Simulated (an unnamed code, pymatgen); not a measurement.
## An unknown phase: cell and symmetry from its lines

The list is the powder pattern of one crystalline phase, taken with neutrons of λ = 2.52 Å. It contains La, Fe and P. Its calculated density is 6.35 g/cm³.

Simulated with pymatgen: kinematic powder neutron diffraction, constant wavelength, bound coherent scattering lengths of natural elements, Lorentz factor 1/(sin² θ cos θ), nuclear scattering alone; no thermal factor. Listed are lines of intensity 1 or more between 0° and 80°.

| 2θ (°) | d (Å) | I |
| --- | --- | --- |
| 17.600 | 8.2361 | 100.0 |
| 42.978 | 3.4396 | 10.8 |
| 53.759 | 2.7869 | 40.2 |
| 54.639 | 2.7454 | 13.8 |
| 56.163 | 2.6767 | 3.3 |
| 59.334 | 2.5457 | 27.4 |
| 68.309 | 2.2443 | 95.5 |
| 69.075 | 2.2224 | 21.4 |
| 75.460 | 2.0590 | 4.8 |

Find the lattice, the cell and the symmetry.

A cell with tetragonal axes accounts for every line: 1/d² = (h² + k²)/a² + l²/c². Least squares over the listed lines gives 1/a² = 0.069785 and 1/c² = 0.014742 Å⁻².

| 2θ (°) | 1/d² obs | hkl | 1/d² calc |
| --- | --- | --- | --- |
| 17.600 | 0.01474 | 001 | 0.01474 |
| 42.978 | 0.08453 | 101 | 0.08453 |
| 53.759 | 0.12875 | 102 | 0.12875 |
| 54.639 | 0.13268 | 003 | 0.13268 |
| 56.163 | 0.13957 | 110 | 0.13957 |
| 59.334 | 0.15431 | 111 | 0.15431 |
| 68.309 | 0.19854 | 112 | 0.19854 |
| 69.075 | 0.20246 | 103 | 0.20246 |
| 75.460 | 0.23587 | 004 | 0.23587 |

Cell: a = 3.7855 Å, c = 8.2361 Å; volume 118.0 Å³.

In the true structure no condition holds for general hkl: the lattice is primitive. Further conditions: hk0: h+k=2n (conditions on zones mark glide planes, those on rows screw axes). Absences alone leave P4/n and P4/nmm; intensities must choose among them.

The cell's mass is ρV/1.6605 = 451 u, which 2 × LaFeP (225.72 u each) matches.

The pattern was computed from this structure, LaFeP, P4/nmm (no. 129, origin choice 1):

| site | atom | x | y | z |
| --- | --- | --- | --- | --- |
| 2c | La | 0 | 1/2 | 0.2938 |
| 2a | Fe | 1/2 | 1/2 | 0 |
| 2c | P | 0 | 1/2 | 0.8623 |

A made-up structure: cell and coordinates come from a PBEsol relaxation of a made-up starting structure.

Measured cost of the runs behind these results (LaFeP), all on 4 threads of Arm Neoverse V1, shared host:

| program | run | level | atoms | k-mesh | cutoff | wall time |
| --- | --- | --- | --- | --- | --- | --- |
| pymatgen | neutron powder pattern | – | – | – | – | 1.5 s |
| unnamed code | cell relaxation | PBEsol, spin-polarised | 6 | 7×7×4 | 420 eV | 87 s |

[A formula made up here can match a known compound.]
